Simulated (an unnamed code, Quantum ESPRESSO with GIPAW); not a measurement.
# Si7BaMgO16: from melt to NMR spectrum

Wanted: shifts and quadrupolar couplings for each kind of site, and the spectra that follow. The system is a silicate glass of 25 atoms, Si7BaMgO16. Measured values for like units in real glasses exist for 29Si in Q3 and 29Si in Q4; they stand at the end.

**1. Field gradients**

Nuclei with spin above ½ feel the field gradient, which sets the width and offset of their lines. It is a ground-state property, so one SCF run gives it.

This step: DFT, PBE, plane waves, PAW, scalar-relativistic, field gradients; PAW set soft_1, on the relaxed atoms.

input.yaml

```yaml
crystal:
  lattice:
    - [7.55155606, -0.01227435, 0.92353606]
    - [-0.01227435, 7.22132234, -0.16452531]
    - [0.92353606, -0.16452531, 7.21825565]
  atoms:
    - { symbol: Si, position: [0.79765778, 0.93260004, 0.90622171] }
    - { symbol: Si, position: [0.25783494, 0.28773918, 0.20436902] }
    - { symbol: Si, position: [0.78079345, 0.66241875, 0.21486677] }
    - { symbol: Si, position: [0.16534784, 0.81419243, 0.65191432] }
    - { symbol: Si, position: [0.39657445, -0.00368257, 0.89933168] }
    - { symbol: Si, position: [0.83392996, 0.22614323, 0.24352971] }
    - { symbol: Si, position: [0.19528875, 0.72301646, 0.22580746] }
    - { symbol: Ba, position: [0.47872085, 0.44435174, 0.58492356] }
    - { symbol: Mg, position: [0.49367209, 0.98682077, 0.4180833] }
    - { symbol: O, position: [0.18773418, 0.61432462, 0.71894385] }
    - { symbol: O, position: [0.23560219, 0.82958485, 0.41629723] }
    - { symbol: O, position: [0.30655739, 0.84510853, 0.05158459] }
    - { symbol: O, position: [0.04374676, 0.23573765, 0.25963249] }
    - { symbol: O, position: [0.32627902, -0.03648056, 0.70222022] }
    - { symbol: O, position: [0.34429451, 0.2090222, -0.02057604] }
    - { symbol: O, position: [0.96962234, 0.91958203, 0.72254131] }
    - { symbol: O, position: [0.615216, 0.97297507, 0.83268957] }
    - { symbol: O, position: [0.28075963, 0.51518225, 0.19829993] }
    - { symbol: O, position: [0.36640681, 0.20710488, 0.34523176] }
    - { symbol: O, position: [0.61583896, 0.74121525, 0.38245777] }
    - { symbol: O, position: [0.76951359, 0.43658712, 0.20830461] }
    - { symbol: O, position: [0.8273122, 0.09881422, 0.05185039] }
    - { symbol: O, position: [0.69743871, 0.15383966, 0.42974329] }
    - { symbol: O, position: [0.98013256, 0.72551679, 0.24533225] }
    - { symbol: O, position: [0.76680605, 0.73416739, 1.00756422] }
  symmetry: { detect: false }
kpoints:
  mp_grid: { grid: [2, 2, 2] }
scf:
  occupations: { method: fixed }
hamiltonian:
  xc: pbe
  pseudopotentials: { kind: paw, frozen_core: stored, paw: { folder: soft_1 } }
output:
  forces: true
  stress: true
  efg: { quadrupole_moments_barn: { Ba: 0.236, Mg: 0.1994, O: -0.02558 } }
  write_density: true
  write_potential: true
  elf: true
  volumetric_format: npy
```

Run with:

```bash
dft run input.yaml --threads 4 --pin off --max-ram 14336MiB --backend cpu --events-out ev --progress --plain --runs-dir out
```

The log of the run:

```text
[... set-up, SCF cycles and energies left out ...]
--- PAW observables at the nuclei: V_zz in 10²¹ V/m², potentials from the cell's mean, atoms counted from 1 ---
  atom   1  Si V_zz =    -0.799938   η = 0.7168   by run symmetry: not_imposed
            electrostatic potential = -1353.891184 V   contact ρ = none
  atom   2  Si V_zz =    -3.307318   η = 0.1576   by run symmetry: not_imposed
            electrostatic potential = -1354.321829 V   contact ρ = none
  atom   3  Si V_zz =    -2.625824   η = 0.6807   by run symmetry: not_imposed
            electrostatic potential = -1354.472214 V   contact ρ = none
  atom   4  Si V_zz =    -4.736124   η = 0.5917   by run symmetry: not_imposed
            electrostatic potential = -1354.514909 V   contact ρ = none
  atom   5  Si V_zz =    +0.933684   η = 0.8146   by run symmetry: not_imposed
            electrostatic potential = -1353.537862 V   contact ρ = none
  atom   6  Si V_zz =    -3.337790   η = 0.0268   by run symmetry: not_imposed
            electrostatic potential = -1354.547686 V   contact ρ = none
  atom   7  Si V_zz =    +0.986040   η = 0.2033   by run symmetry: not_imposed
            electrostatic potential = -1353.551132 V   contact ρ = none
  atom   8  Ba V_zz =   -20.331302   η = 0.3638   by run symmetry: not_imposed   C_q = -116.0197 MHz
            electrostatic potential = -9619.044596 V   contact ρ = none
  atom   9  Mg V_zz =    +3.471360   η = 0.5231   by run symmetry: not_imposed   C_q = +16.7371 MHz
            electrostatic potential = -1099.633825 V   contact ρ = none
  atom  10  O  V_zz =    +4.642442   η = 0.2012   by run symmetry: not_imposed   C_q = -2.8715 MHz
            electrostatic potential = -620.452314 V   contact ρ = none
  atom  11  O  V_zz =    +8.997454   η = 0.6586   by run symmetry: not_imposed   C_q = -5.5651 MHz
            electrostatic potential = -618.221121 V   contact ρ = none
  atom  12  O  V_zz =   +10.929631   η = 0.0627   by run symmetry: not_imposed   C_q = -6.7602 MHz
            electrostatic potential = -618.043563 V   contact ρ = none
  atom  13  O  V_zz =   +10.436459   η = 0.0255   by run symmetry: not_imposed   C_q = -6.4552 MHz
            electrostatic potential = -618.847166 V   contact ρ = none
  atom  14  O  V_zz =    +8.065435   η = 0.8318   by run symmetry: not_imposed   C_q = -4.9886 MHz
            electrostatic potential = -617.848707 V   contact ρ = none
  atom  15  O  V_zz =    +8.609773   η = 0.6397   by run symmetry: not_imposed   C_q = -5.3253 MHz
            electrostatic potential = -618.276614 V   contact ρ = none
  atom  16  O  V_zz =    +9.662845   η = 0.2390   by run symmetry: not_imposed   C_q = -5.9767 MHz
            electrostatic potential = -618.506810 V   contact ρ = none
  atom  17  O  V_zz =    +9.918148   η = 0.2110   by run symmetry: not_imposed   C_q = -6.1346 MHz
            electrostatic potential = -618.280401 V   contact ρ = none
  atom  18  O  V_zz =   +10.247275   η = 0.0455   by run symmetry: not_imposed   C_q = -6.3382 MHz
            electrostatic potential = -618.396441 V   contact ρ = none
  atom  19  O  V_zz =    +6.016094   η = 0.5818   by run symmetry: not_imposed   C_q = -3.7211 MHz
            electrostatic potential = -619.856891 V   contact ρ = none
  atom  20  O  V_zz =    +5.300007   η = 0.6575   by run symmetry: not_imposed   C_q = -3.2782 MHz
            electrostatic potential = -619.809694 V   contact ρ = none
  atom  21  O  V_zz =    +9.783076   η = 0.0617   by run symmetry: not_imposed   C_q = -6.0510 MHz
            electrostatic potential = -618.739418 V   contact ρ = none
  atom  22  O  V_zz =   +10.537463   η = 0.0452   by run symmetry: not_imposed   C_q = -6.5176 MHz
            electrostatic potential = -618.595430 V   contact ρ = none
  atom  23  O  V_zz =    +5.929453   η = 0.5260   by run symmetry: not_imposed   C_q = -3.6675 MHz
            electrostatic potential = -620.180565 V   contact ρ = none
  atom  24  O  V_zz =   +10.506643   η = 0.0222   by run symmetry: not_imposed   C_q = -6.4986 MHz
            electrostatic potential = -618.515685 V   contact ρ = none
  atom  25  O  V_zz =    +9.022356   η = 0.4031   by run symmetry: not_imposed   C_q = -5.5805 MHz
            electrostatic potential = -618.683126 V   contact ρ = none
--- Band table (eV; the first three rows and the last of 8) ---
  k-point 0: bands = ["-70.2487", "-37.0974", "-36.9856", "-36.9418", "-22.4460", "-17.5406", "-16.7894", "-16.7162", "-16.5719", "-16.2728", "-16.0795", "-15.9070", "-15.7245", "-15.6618", "-15.4676", "-15.4261", "-15.2608", "-14.0549", "-14.0344", "-13.7808", "-13.5585", "-7.7062", "-7.6944", "-7.5027", "-6.6951", "-6.3991", "-5.8655", "-5.4165", "-4.9857", "-4.6842", "-3.7671", "-3.5040", "-3.4370", "-3.3131", "-3 [...]
  k-point 1: bands = ["-70.2487", "-37.0974", "-36.9856", "-36.9418", "-22.4459", "-17.4036", "-17.1144", "-16.7538", "-16.3790", "-16.2632", "-15.9930", "-15.9050", "-15.7998", "-15.6513", "-15.4726", "-15.4154", "-15.2620", "-14.0510", "-14.0369", "-13.7818", "-13.5520", "-7.7038", "-7.6922", "-7.5117", "-6.8981", "-6.3542", "-5.8328", "-5.3381", "-4.8718", "-4.6717", "-3.7796", "-3.6067", "-3.4429", "-3.3008", "-3 [...]
  k-point 2: bands = ["-70.2487", "-37.0974", "-36.9856", "-36.9418", "-22.4458", "-17.4847", "-16.9294", "-16.6666", "-16.4708", "-16.3422", "-16.2230", "-15.8347", "-15.7539", "-15.6349", "-15.4720", "-15.3235", "-15.2644", "-14.1172", "-14.0102", "-13.7455", "-13.5551", "-7.6970", "-7.6949", "-7.5125", "-7.0261", "-6.0247", "-5.9913", "-5.3208", "-5.0914", "-4.4585", "-3.7948", "-3.6935", "-3.4096", "-3.3473", "-3 [...]
  k-point 7: bands = ["-70.2487", "-37.0974", "-36.9856", "-36.9418", "-22.4457", "-17.2562", "-17.1058", "-16.8898", "-16.5881", "-16.3444", "-15.9079", "-15.7818", "-15.7124", "-15.6343", "-15.5771", "-15.3268", "-15.2684", "-14.1609", "-13.9774", "-13.7149", "-13.5511", "-7.7063", "-7.6958", "-7.5358", "-7.2296", "-6.5427", "-5.3572", "-5.0789", "-4.6016", "-4.5933", "-4.2359", "-3.7695", "-3.5839", "-3.2243", "-3 [...]
```

It took 11 s on 4 threads of Arm Neoverse V1, shared host; peak memory 1.1 GiB; 40 s of CPU time.

The largest coupling is 116.0 MHz, on Ba8 (Ba[6]).

Electrostatic potential energy in the ac plane at fractional y = 0.973, with atoms of Si and Mg and O within 0.2 Å of it. With pseudopotentials it is smooth inside the atoms' cores, unlike the true potential.

Ten even steps from '_' (-37 eV) to '@' (10 eV), each cell a mean:
```
@@@@@@@@%%##==......++%%%%%%**......==##@@
@@@@@@@@%%##--..++::--++----++..::::..**%%
@@@@@@@@@@%%++..--..::::____::--......**%%
%%@@@@@@@@%%++--::::====____..**==--==++**
==%%%%%%%%++....==**####==::==%%%%####--..
::##%%%%%%--____::##%%@@@@%%@@@@@@@@%%==..
++%%%%%%%%**..__::%%@@@@@@@@@@@@@@@@@@%%==
@@@@%%%%%%%%**++**%%%%@@@@@@@@@@@@@@@@@@@@
@@@@@@%%%%%%%%%%%%####%%@@@@@@@@@@@@@@@@@@
@@@@@@@@@@@@%%%%**----++%%@@@@@@@@@@@@@@@@
@@@@@@@@@@@@@@%%==______++%%@@@@@@@@@@@@@@
@@@@@@@@@@@@@@%%++______--%%@@@@@@@@@@@@@@
@@@@@@@@@@@@@@%%##::____--%%@@@@@@@@@@@@@@
@@@@@@@@@@@@@@@@%%##++==**%%@@@@@@@@@@@@@@
@@@@@@@@@@@@@@@@@@%%%%##%%%%@@@@@@@@@@@@@@
@@@@@@@@@@@@@@@@@@@@%%%%%%@@@@@@@@@@@@@@@@
@@@@@@@@@@@@@@@@@@@@@@@@@@@@@@@@@@@@@@@@@@
@@@@@@@@@@@@@@@@@@@@@@@@@@@@@@@@@@@@@@@@@@
@@@@@@@@@@%%%%%%%%%%%%@@@@@@%%%%##%%%%@@@@
@@@@@@@@@@%%**====**%%%%@@%%##++==++##%%@@
```
Columns run along a (7.6 Å; values clipped at the 3rd and 97th percentile), rows up along c (7.3 Å). Atoms in or near the plane, at fractional coordinates: Si at (0.40, 0.90), Mg at (0.49, 0.42), O at (0.33, 0.70), O at (0.62, 0.83).

ELF in the ac plane at fractional y = 0.973, with atoms of Si and Mg and O within 0.2 Å of it. It is the smooth field of the valence electrons, not physical close to the nuclei.

Ten even steps from '0' (0.00) to '9' (0.86), each cell a mean:
```
000013432157775224531
000001212279899511221
420024542279659821465
851157996259758833799
973269889526999723899
984269658612698512799
984159879830134201699
862125899830000000378
320011355200000000024
000221000121001100000
001454201333101110000
001466301312201110000
000244200233201110000
000011000011000000000
000000000000000000000
000000000000000000000
000023321000000123200
000135653100001356530
000146775200001467752
000025775223322367752
```
Columns run along a (7.6 Å), rows up along c (7.3 Å). Atoms in or near the plane, at fractional coordinates: Si at (0.40, 0.90), Mg at (0.49, 0.42), O at (0.33, 0.70), O at (0.62, 0.83).

**2. The SCF step for GIPAW**

gipaw.x reads the ground state of pw.x, so the SCF is repeated there with files that carry the core reconstruction and a tight threshold.

A patched development version of Quantum ESPRESSO. The PAW files were made with ld1.x from the pslibrary 1.0.0 recipes, with GIPAW reconstruction switched on.

scf.in

```
&control
  calculation = 'scf'
  prefix = 'x'
  outdir = './tmp/'
  pseudo_dir = './'
/
&system
  ibrav = 0
  nat = 25
  ntyp = 4
  ecutwfc = 60
  ecutrho = 390
  nbnd = 72
  nosym = .true.
/
&electrons
  conv_thr = 1.0d-09
  mixing_beta = 0.7
  electron_maxstep = 100
/
ATOMIC_SPECIES
  Si 28.085 Si.pbe-n-kjpaw_psl.1.0.0-gipaw.UPF
  Ba 137.327 Ba.pbe-spn-kjpaw_psl.1.0.0-gipaw.UPF
  Mg 24.305 Mg.pbe-spnl-kjpaw_psl.1.0.0-gipaw.UPF
  O 15.999 O.pbe-n-kjpaw_psl.1.0.0-gipaw.UPF
CELL_PARAMETERS angstrom
  7.55155606 -0.01227435 0.92353606
  -0.01227435 7.22132234 -0.16452531
  0.92353606 -0.16452531 7.21825565
ATOMIC_POSITIONS crystal
  Si 0.79765778 0.93260004 0.90622171
  Si 0.25783494 0.28773918 0.20436902
  Si 0.78079345 0.66241875 0.21486677
  Si 0.16534784 0.81419243 0.65191432
  Si 0.39657445 -0.00368257 0.89933168
  Si 0.83392996 0.22614323 0.24352971
  Si 0.19528875 0.72301646 0.22580746
  Ba 0.47872085 0.44435174 0.58492356
  Mg 0.49367209 0.98682077 0.41808330
  O 0.18773418 0.61432462 0.71894385
  O 0.23560219 0.82958485 0.41629723
  O 0.30655739 0.84510853 0.05158459
  O 0.04374676 0.23573765 0.25963249
  O 0.32627902 -0.03648056 0.70222022
  O 0.34429451 0.20902220 -0.02057604
  O 0.96962234 0.91958203 0.72254131
  O 0.61521600 0.97297507 0.83268957
  O 0.28075963 0.51518225 0.19829993
  O 0.36640681 0.20710488 0.34523176
  O 0.61583896 0.74121525 0.38245777
  O 0.76951359 0.43658712 0.20830461
  O 0.82731220 0.09881422 0.05185039
  O 0.69743871 0.15383966 0.42974329
  O 0.98013256 0.72551679 0.24533225
  O 0.76680605 0.73416739 1.00756422
K_POINTS automatic
  2 2 2 1 1 1
```

Run with:

```bash
mpirun -np 4 pw.x -nk 2 -in scf.in > scf.out
```

The log of the run:

```text
[...]
as large as its charge; the limit is 4.5
     Functions over the limit replaced by smooth ones with the moment of the charge, as mend_augmentation asks: 4
     This moves results (see INPUT_PW). Waves and levels in the save fit builds from 8.0dev_s219 on

     bravais-lattice index     =            0
     lattice parameter (alat)  =      14.3767  a.u.
     unit-cell volume          =    2613.4041 (a.u.)^3
     number of atoms/cell      =           25
     number of atomic types    =            4
     number of electrons       =       144.00
     number of Kohn-Sham states=           72
     kinetic-energy cutoff     =      60.0000  Ry
     charge density cutoff     =     390.0000  Ry
     scf convergence threshold =      1.0E-09
     mixing beta               =       0.7000
     number of iterations used =            8  plain     mixing
     Exchange-correlation= SLA-PW-PBX-PBC
                           (   1   4   3   4   0   0   0)
[...]
Si                4.00    28.08500     Si( 1.00)
     Ba               10.00   137.32700     Ba( 1.00)
     Mg               10.00    24.30500     Mg( 1.00)
     O                 6.00    15.99900     O ( 1.00)

     No symmetry found
[...]
number of k points=     4
[...]
Dense  grid:   339933 G-vectors     FFT dimensions: (  96,  90,  90)

     Smooth grid:   164131 G-vectors     FFT dimensions: (  72,  72,  72)

     Check: negative core charge=   -0.000004

     Initial potential from superposition of free atoms

     starting charge     143.9781, renormalised to     144.0000
     Starting wfcs are  102 randomized atomic wfcs

     Self-consistent Calculation

     iteration #  1     ecut=    60.00 Ry     beta= 0.70
     Davidson diagonalization with overlap
     ethr =  1.00E-02,  avg # of iterations =  2.0

     total energy              =   -1568.21637183 Ry
     estimated scf accuracy    <       8.61472382 Ry

     iteration #  2     ecut=    60.00 Ry     beta= 0.70
     Davidson diagonalization with overlap
     ethr =  5.98E-03,  avg # of iterations =  7.5

     total energy              =   -1573.05677468 Ry
     estimated scf accuracy    <       4.14967758 Ry

     iteration #  3     ecut=    60.00 Ry     beta= 0.70
     Davidson diagonalization with overlap
     ethr =  2.88E-03,  avg # of iterations =  2.0

     total energy              =   -1573.02491508 Ry
     estimated scf accuracy    <       1.15105629 Ry

     iteration #  4     ecut=    60.00 Ry     beta= 0.70
     Davidson diagonalization with overlap
     ethr =  7.99E-04,  avg # of iterations =  6.8

     total energy              =   -1573.95013810 Ry
     estimated scf accuracy    <       0.43786727 Ry

     iteration #  5     ecut=    60.00 Ry     beta= 0.70
     Davidson diagonalization with overlap
     ethr =  3.04E-04,  avg # of iterations =  4.2

     total energy              =   -1574.03002696 Ry
     estimated scf accuracy    <       0.06725354 Ry

     iteration #  6     ecut=    60.00 Ry     beta= 0.70
     Davidson diagonalization with overlap
     ethr =  4.67E-05,  avg # of iterations = 12.2

     total energy              =   -1574.16160471 Ry
     estimated scf accuracy    <       1.17903965 Ry

[...]
total energy              =   -1574.07346270 Ry
[...]
iteration # 28     ecut=    60.00 Ry     beta= 0.70
     Davidson diagonalization with overlap
     ethr =  2.64E-11,  avg # of iterations =  2.0

     total energy              =   -1574.07346269 Ry
     estimated scf accuracy    <       0.00000002 Ry

     iteration # 29     ecut=    60.00 Ry     beta= 0.70
     Davidson diagonalization with overlap
     ethr =  1.31E-11,  avg # of iterations =  2.0

     total energy              =   -1574.07346269 Ry
     estimated scf accuracy    <          5.5E-09 Ry

     iteration # 30     ecut=    60.00 Ry     beta= 0.70
     Davidson diagonalization with overlap
     ethr =  3.85E-12,  avg # of iterations = 10.2

     End of self-consistent calculation
     [one-electron energies left out]

!    total energy              =   -1574.07346270 Ry
     total all-electron energy =    -23143.407963 Ry
     estimated scf accuracy    <          7.3E-10 Ry

     The total energy is the sum of the following terms:
     one-electron contribution =    -554.23802708 Ry
     hartree contribution      =     347.58198161 Ry
     xc contribution           =    -203.37441003 Ry
     ewald contribution        =    -371.98821660 Ry
     one-center paw contrib.   =    -792.05479060 Ry

     convergence has been achieved in  30 iterations
[...]
JOB DONE.
```

(Continued in part 2 of 2.)

[Banner, clock, file and message-heading lines were taken out of the pw.x and gipaw.x logs.]

[Logs are printed without paths, hosts, clocks, repeated set-up lines and the standing remarks that a program may print on its own settings, such as how far it seeks lower states.]

[Hosts, paths, dates, database ids (printed as entryN), source tags and the programs' standing remarks are cut or masked in the printed files.]

[Where a shifted k mesh is named, it is that of the shielding runs; field gradients and relaxations by the unnamed code can have run on the unshifted mesh.]

[This study's Quantum ESPRESSO runs used a patched development version (8.0dev).]
